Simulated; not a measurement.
# PtS2/PtS2 (1T bilayer): the gap up the ladder of methods, part 2 of 2

Wanted: a ladder of band gaps for PtS2/PtS2 (1T bilayer), from density functionals to G0W0.

Density functionals, hybrids and G0W0, plane waves, PAW. Known limits of the many-body steps: finite bands, screening cutoff and k mesh; no spin-orbit coupling in G0W0; no spin polarisation.

So far. Step 3 (PBE+SOC on the 6×6×1 mesh): Over mesh and listed points the gap is 1.053 eV, from k = (0.067, 0.067, 0.000) to k = (0.250, 0.000, 0.000). The least direct gap found is 1.381 eV, at k = (0.200, 0.000, 0.000). On the 6×6×1 mesh alone the same run gives 1.297 eV, so that mesh misses an edge of PBE+SOC: 1.297 − 1.053 = +0.244 eV.

**5. G0W0@PBE, 6×6×1 mesh, 617 empty bands, screening to 75 eV, PAW set soft_1 files**

G0W0 replaces the xc potential by a self-energy built once from the orbitals of the start. Levels are corrected in the window of bands that the input names, at points of the mesh.

This step: G0W0 on PBE, plane waves, PAW; PAW set soft_1.

input.yaml reads:

```yaml
crystal:
  lattice:
    - [3.5482056439, 0.0, 0.0]
    - [-1.774102822, 3.0728362255, 0.0]
    - [0.0, 0.0, 38.4]
  atoms:
    - { symbol: Pt, position: [0.0, 0.0, 0.4332289893] }
    - { symbol: S, position: [0.3333333333, 0.6666666667, 0.4652881175] }
    - { symbol: S, position: [0.6666666667, 0.3333333333, 0.400925921] }
    - { symbol: Pt, position: [0.6666666667, 0.3333333333, 0.5667291691] }
    - { symbol: S, position: [0.3333333333, 0.6666666667, 0.599074079] }
    - { symbol: S, position: [0.0, 0.0, 0.5348263954] }
  periodic: [true, true, false]
kpoints:
  mp_grid: { grid: [6, 6, 1] }
hamiltonian:
  xc: pbe
  pseudopotentials: { kind: paw, paw: { folder: soft_1 } }
scf:
  occupations: { method: fixed }
  convergence: { dr2_threshold: 1.0e-10 }
gw:
  n_empty_bands: 617
  ecut_chi: 75.0
  qp_bands: [v2, c2]
  qp_kpoints: band_edges
  screening: { model: contour_deformation }
```

On the command line:

```bash
dft run input.yaml --threads 4 --pin off --max-ram 17510MiB --backend cpu --events-out ev --progress --plain --runs-dir out
```

Numbers of over 12 decimals in the logs are rounded to 6 here.

The program printed:

```text
[...]
Crystal: 6 atoms, lattice volume = 418.677 Å³
Basis set: ecut = 420 eV, 8067 PW (Γ)
Bands: 36, of which v1, the nominal top of the filled ones, is band 30 counted from 1 (29 counted from 0)
Symmetry: 6 space group operations
[...]
k-points: 7 of 36 (time reversal used)
[...]
1    32     -4.1124   -16.3810    -2.9103   -19.8335  0.7262    -3.5599    -3.5701  root
[...]
6    29     -6.9684   -25.3860     3.4665   -21.6620  0.7053    -7.2285    -7.2260  root
     6    30     -6.9552   -25.2395     3.4494   -21.5253  0.7044    -7.2229    -7.2201  root
     6    31     -4.4823   -16.7012    -3.0834   -20.3543  0.7255    -3.9018    -3.9126  root
     6    32     -4.2774   -16.2238    -3.2416   -20.0266  0.7215    -3.7048    -3.7162  root
[key lines of the parts left out:]
SCF converged after 17 iterations
Free energy (F): -28659.801143 eV
Fermi energy:    -5.802420 eV
```

Wall time 10 min (4 threads of Arm Neoverse V2, shared host); peak memory 7.4 GiB.

This step gave:

* bands summed: 647
* plane waves in the screening matrix: 673
* G0W0 gap over the corrected points: 2.052 eV
* k of the valence top: 0, 0.1667, 0
* k of the conduction bottom: 0.1667, 0.1667, 0
* starting gap on the mesh: 1.320 eV
* Z at the valence top: 0.7210
* Z at the conduction bottom: 0.7281
* least direct G0W0 gap over the corrected points: 2.167 eV

Over 6 of 7 irreducible mesh points the G0W0 gap is 2.052 eV, from k = (0.000, 0.167, 0.000) to k = (0.167, 0.167, 0.000). The PBE gap of this run on the mesh is 1.320 eV. Other states bound it: the two that bound the G0W0 gap lie 1.347 eV apart in PBE, so state for state the correction is 2.052 − 1.347 = +0.705 eV, while gap against gap it is 2.052 − 1.320 = +0.732 eV.

**6. The ladder**

Each gap is the least one over the points named; times are wall times on shared hosts, not benchmarks. A G0W0 time includes the run's own self-consistent start. Runs with listed points see these and the mesh alone, so an edge that moves elsewhere is missed. Rows marked * are further runs, not shown as steps, whose inputs differ from the G0W0 step on the same start in the columns given; solver thresholds can differ too.

| level | mesh | files, cutoff | bands summed, screening | points | gap (eV) | valence top | conduction bottom | least direct gap (eV) | time |
| --- | --- | --- | --- | --- | --- | --- | --- | --- | --- |
| PBE | 6×6×1 | soft_1 PAW, 420 eV | - | mesh and path | 1.036 | (0.067, 0.067, 0.000) | (0.250, 0.000, 0.000) | 1.395 | 8.1 s |
| PBE+SOC | 6×6×1 | soft_1 PAW, 420 eV | - | mesh and listed points | 1.053 | (0.067, 0.067, 0.000) | (0.250, 0.000, 0.000) | 1.381 | 37 s |
| HSE06 | 6×6×1 | soft_1 PAW, 420 eV | - | mesh and listed points | 1.741 | (0.067, 0.067, 0.000) | (0.250, 0.000, 0.000) | 2.141 | 2.5 min |
| G0W0@PBE* | 6×6×1 | soft_1 PAW, 420 eV | 279, 41 eV | 6 of 7 irreducible mesh points | 1.990 | (0.000, 0.167, 0.000) | (0.167, 0.167, 0.000) | 2.108 | 1.7 min |
| G0W0@PBE | 6×6×1 | soft_1 PAW, 420 eV | 647, 75 eV | 6 of 7 irreducible mesh points | 2.052 | (0.000, 0.167, 0.000) | (0.167, 0.167, 0.000) | 2.167 | 10 min |

**7. Summary of results**

```yaml
pbe_over_mesh_and_path: 1.036 eV
pbe_soc_over_mesh_and_listed_points: 1.053 eV
hse06_over_mesh_and_listed_points: 1.741 eV
g0w0_pbe_647_bands_6x6x1_over_6_of_7_irreducible_mesh_points: 2.052 eV
known_limits: finite bands, screening cutoff and k mesh; no spin-orbit coupling in G0W0; no spin polarisation
```

What this shows: The rows run from 1.036 eV (PBE) to 2.052 eV (G0W0@PBE (647 bands, 6×6×1)). They differ in bands and screening cutoff of G0W0 and the points over which the gap was sought as well as in level, so only pairs that share these are like for like. PBE+SOC against PBE: 1.053 − 1.036 = +0.017 eV, with the same mesh, set of files (read in its fully relativistic form for the spin-orbit run) and cutoff, and both edges at the same k points. The spin-orbit run sees mesh and listed points alone, so its gap is an upper bound: the coupling can move an edge off these points, the more so as this crystal has no centre of inversion, and the change over the zone, its sign included where it is small, is not known. HSE06 against PBE: 1.741 − 1.036 = +0.705 eV, with the same mesh, files and cutoff, and both edges at the same k points. G0W0@PBE (647 bands, 6×6×1) moves the gap of its own start on the mesh by 2.052 − 1.320 = +0.732 eV, with other states at the edges (they lie 1.347 eV apart at the start). Over mesh and path, PBE puts the valence top at k = (0.067, 0.067, 0.000) and conduction bottom at k = (0.250, 0.000, 0.000), where no G0W0 correction was computed. The G0W0 gap over the whole zone is therefore not known from this run; at its settings it can only be equal to or under the 2.052 eV found, and no correction is carried over from another point. For the start itself the gap is 1.036 eV over mesh and path and 1.320 eV on the mesh of the G0W0 run. What spin-orbit coupling does to the G0W0 levels was not computed, so no sum with the G0W0 gap is formed. For G0W0@PBE: from 279 bands and 41 eV to 647 bands and 75 eV the gap moves by 2.052 − 1.990 = +0.062 eV; bands and screening cutoff rise together, so their parts are not told apart. Two runs can't test a law of convergence, so the limit is not known. The G0W0 runs are scalar-relativistic. The runs have no spin polarisation, and the cell holds Pt; whether a magnetic state lies lower is not shown here. Where d states form a band edge, one-shot GW is known to depend on its start; the orbital character of the edges was not analysed here. No pair of G0W0 runs that differ in the mesh alone is shown (6×6×1 is a supercell whose nearest images lie 21 Å apart), so the error from the mesh is not known here. G0W0 is shown with one set of atomic data (soft_1 PAW), so the error from the files is not known here.

[Paths, hosts, dates, memory and timing lines, banners, echoed tables and standing remarks are left out of the program output.]

[Logs are printed without paths, hosts, clocks, repeated set-up lines and the standing remarks that a program may print on its own settings, such as how far it seeks lower states.]

[Runs of the session that timed out or met a known fault of the program may be left out.]

[Cells called generated may have been cut or substituted from an entry of the Crystallography Open Database or the Materials Project.]

[Hosts, paths, dates, database ids (printed as entryN), source tags and the programs' standing remarks are cut or masked in the printed files.]
